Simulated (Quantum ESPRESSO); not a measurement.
**CaHf (Pm-3m): faulty phonon inputs**

Wanted: the program's answer to mistakes in the inputs for CaHf (Pm-3m).

Main program and level: Quantum ESPRESSO 7.5; DFT LDA, scalar-relativistic, plane waves, PseudoDojo norm-conserving pseudopotentials.

The structure was built from a prototype and need not be the compound's stable phase.

### 1. The structure

It takes space group Pm-3m (No. 221, cubic). The conventional cell has a = 3.702 Å, b = 3.702 Å, c = 3.702 Å, α = 90.00°, β = 90.00°, γ = 90.00°. Ca has 8 Hf at 3.21 Å nearest. Nearest to Hf lie 8 Ca at 3.21 Å. Farther neighbours are not listed.

### 2. Self-consistent run for the response

Perturbation theory inherits every error of the wavefunctions, so the threshold is set near the limit of the arithmetic. Occupations are smeared.

The input, scf.in:

```
 &control
    calculation='scf',
    prefix='x',
    outdir='./tmp',
    pseudo_dir='./pseudo',
    tprnfor=.true.,
    tstress=.true.,
 /
 &system
    ibrav=1,
    celldm(1)=6.99633127,
    nat=2,
    ntyp=2,
    ecutwfc=60.0,
    occupations='smearing',
    smearing='gaussian',
    degauss=0.02,
 /
 &electrons
    conv_thr=1.0d-12,
    mixing_beta=0.7,
    electron_maxstep=100,
 /
ATOMIC_SPECIES
 Ca     40.0780  Ca.upf
 Hf    178.4900  Hf.upf
ATOMIC_POSITIONS crystal
 Ca     0.000000000   0.000000000   0.000000000
 Hf     0.500000000   0.500000000   0.500000000
K_POINTS automatic
 8 8 8 0 0 0
```

Launch:

```sh
$ OMP_NUM_THREADS=1 mpirun -n 4 pw.x -nk 4 -in scf.in > scf.out
```

The program printed:

```text
[banners, grids, parts of the stress and lines that vanish by symmetry left out]
Program PWSCF v.7.5
     bravais-lattice index     =            1
     lattice parameter (alat)  =       6.9963  a.u.
[...]
kinetic-energy cutoff     =      60.0000  Ry
     charge density cutoff     =     240.0000  Ry
     scf convergence threshold =      1.0E-12
[...]
Exchange-correlation= SLA  PW   NOGX NOGC
                           (   1   4   0   0   0   0   0)
[...]
48 Sym. Ops., with inversion, found
[...]
number of k points=    35  Gaussian smearing, width (Ry)=  0.0200
[...]
End of self-consistent calculation
[...]
the Fermi energy is    10.5713 ev
!    total energy              =    -190.13443545 Ry
[...]
convergence has been achieved in  14 iterations
[...]
atom    1 type  1   force =     0.00000000    0.00000000    0.00000000
     atom    2 type  2   force =     0.00000000    0.00000000    0.00000000
     Total force =     0.000000     Total SCF correction =     0.000000
[...]
total   stress  (Ry/bohr**3)                   (kbar)     P=       -0.02
[...]
XML data file, charge density, pseudopotentials, collected wavefunctions

   JOB DONE.
```

It took 11 s on 4 MPI ranks of Arm Neoverse V1, shared host.

This step gave:

```
volume per atom   : 25.37 Å³
pressure          : -0.002 GPa
gap on the k-mesh : 0 eV
```

The cell stands at -0.002 GPa, close enough for phonons.

### 3. Linear response on the mesh

Linear response treats each wavevector in the unit cell, with no supercell; the 2×2×2 mesh fixes the range of the force constants to be had.

The input, ph.in:

```
phonons
 &inputph
    prefix='x',
    outdir='./tmp',
    fildyn='x.dyn',
    tr2_ph=1.0d-18,
    alpha_mix(1)=0.4,
    nmix_ph=8,
    ldisp=.true.,
    nq1=2,
    nq2=2,
    nq3=2,
 /
```

Launch:

```sh
$ OMP_NUM_THREADS=1 mpirun -n 4 ph.x -nk 4 -in ph.in > ph.out
```

The program printed:

```text
[banners, grids, parts of the stress and lines that vanish by symmetry left out]
[banner, memory and clock lines left out]
Program PHONON v.7.5

     ./tmp/x.save/

     IMPORTANT: XC functional enforced from input :
     Exchange-correlation= PW
                           (   1   4   0   0   0   0   0)
     Any further DFT definition will be discarded
     Please, verify this is what you really want

     G-vector sticks info

     Reading collected, re-writing distributed wavefunctions in ./tmp/

     Dynamical matrices for ( 2, 2, 2)  uniform grid of q-points
     (   4 q-points):
       N         xq(1)         xq(2)         xq(3)
       1   0.000000000   0.000000000   0.000000000
       2   0.000000000   0.000000000  -0.500000000
       3   0.000000000  -0.500000000  -0.500000000
       4  -0.500000000  -0.500000000  -0.500000000

     Number and degeneracy of irreps per q-point
       N         xq(1)         xq(2)         xq(3)   N irreps
       1   0.000000000   0.000000000   0.000000000       2
        3   3
       2   0.000000000   0.000000000  -0.500000000       4
        1   2   1   2
       3   0.000000000  -0.500000000  -0.500000000       4
        1   1   2   2
       4  -0.500000000  -0.500000000  -0.500000000       2
        3   3

     Calculation of q =    0.0000000   0.0000000   0.0000000

     phonons

     bravais-lattice index     =            1
     lattice parameter (alat)  =       6.9963  a.u.
     unit-cell volume          =     342.4610 (a.u.)^3
     number of atoms/cell      =            2
     number of atomic types    =            2
     kinetic-energy cut-off    =      60.0000  Ry
     charge density cut-off    =     240.0000  Ry
     convergence threshold     =      1.0E-18
     beta                      =       0.4000
     number of iterations used =            8
     Exchange-correlation= PW
                           (   1   4   0   0   0   0   0)

     celldm(1)=    6.99633  celldm(2)=    0.00000  celldm(3)=    0.00000
     celldm(4)=    0.00000  celldm(5)=    0.00000  celldm(6)=    0.00000

     crystal axes: (cart. coord. in units of alat)
               a(1) = (  1.0000  0.0000  0.0000 )
               a(2) = (  0.0000  1.0000  0.0000 )
               a(3) = (  0.0000  0.0000  1.0000 )

     reciprocal axes: (cart. coord. in units 2 pi/alat)
               b(1) = (  1.0000  0.0000  0.0000 )
               b(2) = (  0.0000  1.0000  0.0000 )
               b(3) = (  0.0000  0.0000  1.0000 )

     Atoms inside the unit cell:

     Cartesian axes

     site n.  atom      mass           positions (alat units)
        1  Ca     40.0780   tau(    1) = (    0.00000    0.00000    0.00000  )
        2  Hf    178.4900   tau(    2) = (    0.50000    0.50000    0.50000  )

     Computing dynamical matrix for
                    q = (   0.0000000   0.0000000   0.0000000 )

     49 Sym.Ops. (with q -> -q+G )

     G cutoff =  297.5721  (  21559 G-vectors)     FFT grid: ( 36, 36, 36)

     number of k points=    35  Gaussian smearing, width (Ry)=  0.0200

     PseudoPot. # 1 for Ca read from file:
     ./pseudo/Ca.upf
     Pseudo is Norm-conserving + core correction, Zval = 10.0
     Using radial grid of 1724 points,  6 beta functions with:
                l(1) =   0
                l(2) =   0
                l(3) =   1
                l(4) =   1
                l(5) =   2
                l(6) =   2

     PseudoPot. # 2 for Hf read from file:
     ./pseudo/Hf.upf
     Pseudo is Norm-conserving + core correction, Zval = 12.0
     Using radial grid of 1618 points,  8 beta functions with:
                l(1) =   0
                l(2) =   0
                l(3) =   1
                l(4) =   1
                l(5) =   2
                l(6) =   2
                l(7) =   3
                l(8) =   3

     Mode symmetry, O_h (m-3m)  point group:

     Atomic displacements:
     There are    2 irreducible representations

     Representation     1      3 modes -  To be done

     Representation     2      3 modes -  To be done

     Alpha used in Ewald sum =   2.3000

     Representation #   1 modes #   1   2   3

     Self-consistent Calculation
      iter #   1   av.it.:   6.6
      thresh= 1.000E-02 alpha_mix =  0.400 |ddv_scf|^2 =  2.397E-06
      iter #   2   av.it.:  11.0
      thresh= 1.548E-04 alpha_mix =  0.400 |ddv_scf|^2 =  3.882E-08
      iter #   3   av.it.:  11.3
      thresh= 1.970E-05 alpha_mix =  0.400 |ddv_scf|^2 =  4.133E-09
      iter #   4   av.it.:  11.5
      thresh= 6.429E-06 alpha_mix =  0.400 |ddv_scf|^2 =  1.885E-10
      iter #   5   av.it.:  12.6
      thresh= 1.373E-06 alpha_mix =  0.400 |ddv_scf|^2 =  2.565E-12
      iter #   6   av.it.:  12.8
      thresh= 1.601E-07 alpha_mix =  0.400 |ddv_scf|^2 =  6.130E-14
      iter #   7   av.it.:  11.9
      thresh= 2.476E-08 alpha_mix =  0.400 |ddv_scf|^2 =  1.262E-14
      iter #   8   av.it.:  12.2
      thresh= 1.123E-08 alpha_mix =  0.400 |ddv_scf|^2 =  4.859E-17
      iter #   9   av.it.:  12.8
      thresh= 6.971E-10 alpha_mix =  0.400 |ddv_scf|^2 =  3.270E-19

     End of self-consistent calculation

     Convergence has been achieved

     Representation #   2 modes #   4   5   6

     Self-consistent Calculation
      iter #   1   av.it.:   6.1
      thresh= 1.000E-02 alpha_mix =  0.400 |ddv_scf|^2 =  2.325E-06
      iter #   2   av.it.:  10.9
      thresh= 1.525E-04 alpha_mix =  0.400 |ddv_scf|^2 =  3.534E-08
      iter #   3   av.it.:  11.4
      thresh= 1.880E-05 alpha_mix =  0.400 |ddv_scf|^2 =  4.390E-09
      iter #   4   av.it.:  11.5
      thresh= 6.626E-06 alpha_mix =  0.400 |ddv_scf|^2 =  2.854E-10
      iter #   5   av.it.:  12.3
      thresh= 1.689E-06 alpha_mix =  0.400 |ddv_scf|^2 =  1.533E-12
[...]
End of self-consistent calculation

     Convergence has been achieved

     Number of q in the star =    1
     List of q in the star:
          1   0.000000000   0.000000000   0.000000000

     Diagonalizing the dynamical matrix

     q = (    0.000000000   0.000000000   0.000000000 )

 **************************************************************************
     freq (    1) =       0.027341 [THz] =       0.912013 [cm-1]
     freq (    2) =       0.027341 [THz] =       0.912013 [cm-1]
     freq (    3) =       0.027341 [THz] =       0.912013 [cm-1]
     freq (    4) =       5.512515 [THz] =     183.877697 [cm-1]
     freq (    5) =       5.512515 [THz] =     183.877697 [cm-1]
     freq (    6) =       5.512515 [THz] =     183.877697 [cm-1]
 **************************************************************************

     Mode symmetry, O_h (m-3m)  point group:

     freq (   1-   3) =          0.9  [cm-1]   --> T_1u G_15  G_4- I
     freq (   4-   6) =        183.9  [cm-1]   --> T_1u G_15  G_4- I

     Calculation of q =    0.0000000   0.0000000  -0.5000000
     [... set-up and bands at k+q left out ...]

     Mode symmetry, D_4h(4/mmm) point group:

     Atomic displacements:
     There are    4 irreducible representations

     Representation     1      1 modes -  To be done

     Representation     2      2 modes -  To be done

     Representation     3      1 modes -  To be done

     Representation     4      2 modes -  To be done

     Message from routine init_vloc:
     Interpolation table for Vloc re-allocated

     Alpha used in Ewald sum =   2.3000

     Representation #   1 mode #   1

     Self-consistent Calculation

[...]
End of self-consistent calculation

     Convergence has been achieved

     Representation #   2 modes #   2   3

     Self-consistent Calculation

[...]
End of self-consistent calculation

     Convergence has been achieved

     Representation #   3 mode #   4

     Self-consistent Calculation

[...]
End of self-consistent calculation

     Convergence has been achieved

     Representation #   4 modes #   5   6

     Self-consistent Calculation

[...]
End of self-consistent calculation

     Convergence has been achieved

     Number of q in the star =    3
     List of q in the star:
          1   0.000000000   0.000000000  -0.500000000
          2   0.000000000  -0.500000000   0.000000000
          3  -0.500000000   0.000000000   0.000000000

     Diagonalizing the dynamical matrix

     q = (    0.000000000   0.000000000  -0.500000000 )

 **************************************************************************
     freq (    1) =      -1.273897 [THz] =     -42.492639 [cm-1]
     freq (    2) =       2.286852 [THz] =      76.281170 [cm-1]
     freq (    3) =       2.286852 [THz] =      76.281170 [cm-1]
     freq (    4) =       4.443977 [THz] =     148.235110 [cm-1]
     freq (    5) =       4.443977 [THz] =     148.235110 [cm-1]
     freq (    6) =       5.567575 [THz] =     185.714325 [cm-1]
 **************************************************************************

     Mode symmetry, D_4h(4/mmm) point group:

     freq (   1-   1) =        -42.5  [cm-1]   --> A_1g X_1  M_1
     freq (   2-   3) =         76.3  [cm-1]   --> E_g  X_5  M_5
     freq (   4-   5) =        148.2  [cm-1]   --> E_u  X_5' M_5'
     freq (   6-   6) =        185.7  [cm-1]   --> A_2u X_4' M_4'

     Calculation of q =    0.0000000  -0.5000000  -0.5000000
     [... set-up and bands at k+q left out ...]

     Mode symmetry, D_4h(4/mmm) point group:

     Atomic displacements:
     There are    4 irreducible representations

     Representation     1      1 modes -  To be done

     Representation     2      1 modes -  To be done

     Representation     3      2 modes -  To be done

     Representation     4      2 modes -  To be done

     Alpha used in Ewald sum =   2.3000

     Representation #   1 mode #   1

     Self-consistent Calculation

[...]
End of self-consistent calculation

     Convergence has been achieved

     Representation #   2 mode #   2

     Self-consistent Calculation

[...]
End of self-consistent calculation

     Convergence has been achieved

     Representation #   3 modes #   3   4

     Self-consistent Calculation

[...]
End of self-consistent calculation

     Convergence has been achieved

     Representation #   4 modes #   5   6

     Self-consistent Calculation

[...]
End of self-consistent calculation

     Convergence has been achieved

     Number of q in the star =    3
     List of q in the star:
          1   0.000000000  -0.500000000  -0.500000000
          2  -0.500000000  -0.500000000   0.000000000
          3  -0.500000000   0.000000000  -0.500000000

     Diagonalizing the dynamical matrix

     q = (    0.000000000  -0.500000000  -0.500000000 )

 **************************************************************************
     freq (    1) =      -2.248696 [THz] =     -75.008437 [cm-1]
     freq (    2) =      -2.248696 [THz] =     -75.008437 [cm-1]
     freq (    3) =       2.509997 [THz] =      83.724485 [cm-1]
     freq (    4) =       4.406139 [THz] =     146.972975 [cm-1]
     freq (    5) =       5.783486 [THz] =     192.916336 [cm-1]
     freq (    6) =       5.783486 [THz] =     192.916336 [cm-1]
 **************************************************************************

     Mode symmetry, D_4h(4/mmm) point group:

     freq (   1-   2) =        -75.0  [cm-1]   --> E_u  X_5' M_5'
     freq (   3-   3) =         83.7  [cm-1]   --> B_1u X_2' M_2'
     freq (   4-   4) =        147.0  [cm-1]   --> A_2u X_4' M_4'
     freq (   5-   6) =        192.9  [cm-1]   --> E_u  X_5' M_5'

     Calculation of q =   -0.5000000  -0.5000000  -0.5000000
     [... set-up and bands at k+q left out ...]

     Mode symmetry, O_h (m-3m)  point group:

     Atomic displacements:
     There are    2 irreducible representations

     Representation     1      3 modes -  To be done

     Representation     2      3 modes -  To be done

     Alpha used in Ewald sum =   2.3000

     Representation #   1 modes #   1   2   3

     Self-consistent Calculation

[...]
End of self-consistent calculation

     Convergence has been achieved

     Representation #   2 modes #   4   5   6

     Self-consistent Calculation

[...]
iter #   4   av.it.:  11.9
      thresh= 7.784E-06 alpha_mix =  0.400 |ddv_scf|^2 =  3.104E-10

      iter #   5   av.it.:  11.9
      thresh= 1.762E-06 alpha_mix =  0.400 |ddv_scf|^2 =  2.333E-12

      iter #   6   av.it.:  12.0
      thresh= 1.527E-07 alpha_mix =  0.400 |ddv_scf|^2 =  4.315E-13

      iter #   7   av.it.:  12.4
      thresh= 6.569E-08 alpha_mix =  0.400 |ddv_scf|^2 =  6.767E-15

      iter #   8   av.it.:  12.6
      thresh= 8.226E-09 alpha_mix =  0.400 |ddv_scf|^2 =  5.943E-18

      iter #   9   av.it.:  12.4
      thresh= 2.438E-10 alpha_mix =  0.400 |ddv_scf|^2 =  1.549E-18

      iter #  10   av.it.:  12.7
      thresh= 1.245E-10 alpha_mix =  0.400 |ddv_scf|^2 =  1.017E-21

     End of self-consistent calculation

     Convergence has been achieved

     Number of q in the star =    1
     List of q in the star:
          1  -0.500000000  -0.500000000  -0.500000000

     Diagonalizing the dynamical matrix

     q = (   -0.500000000  -0.500000000  -0.500000000 )

 **************************************************************************
     freq (    1) =       1.492618 [THz] =      49.788379 [cm-1]
     freq (    2) =       1.492618 [THz] =      49.788379 [cm-1]
     freq (    3) =       1.492618 [THz] =      49.788379 [cm-1]
     freq (    4) =       5.314813 [THz] =     177.283095 [cm-1]
     freq (    5) =       5.314813 [THz] =     177.283095 [cm-1]
     freq (    6) =       5.314813 [THz] =     177.283095 [cm-1]
 **************************************************************************

     Mode symmetry, O_h (m-3m)  point group:

     freq (   1-   3) =         49.8  [cm-1]   --> T_2g G_25' G_5+
     freq (   4-   6) =        177.3  [cm-1]   --> T_1u G_15  G_4-


[key lines of the parts left out:]
the Fermi energy is    10.5713 ev
```

It took 12 min on 4 MPI ranks.

This step gave:

- largest acoustic frequency at the zone centre before the sum rule: 0.91 cm⁻¹
- highest optical zone-centre mode (no LO-TO term): 183.9 cm⁻¹
- lowest optical zone-centre mode: 183.9 cm⁻¹
- lowest mode on the q mesh (acoustic ones at the zone centre apart): -75.01 cm⁻¹

Frequencies (cm⁻¹) at each irreducible wavevector; negative means imaginary. Frequencies by wavevector:

| q (fractions) | star | mode 1 | mode 2 | mode 3 | mode 4 | mode 5 | mode 6 |
| --- | --- | --- | --- | --- | --- | --- | --- |
| 0 0 0 | 1 | 0.91 | 0.91 | 0.91 | 183.9 | 183.9 | 183.9 |
| 0 0 -0.5 | 3 | -42.49 | 76.28 | 76.28 | 148.2 | 148.2 | 185.7 |
| 0 -0.5 -0.5 | 3 | -75.01 | -75.01 | 83.72 | 147 | 192.9 | 192.9 |
| -0.5 -0.5 -0.5 | 1 | 49.79 | 49.79 | 49.79 | 177.3 | 177.3 | 177.3 |

The acoustic modes at Γ come out as far as 0.9 cm⁻¹ from zero, where they should vanish, a small numerical error.

[end of part 1 of 2]

[Host names and launcher messages were left out of these logs when they were recorded.]

[Logs are printed without paths, hosts, clocks, repeated set-up lines and the standing remarks that a program may print on its own settings, such as how far it seeks lower states.]

[Hosts, paths, dates, database ids (printed as entryN), source tags and the programs' standing remarks are cut or masked in the printed files.]
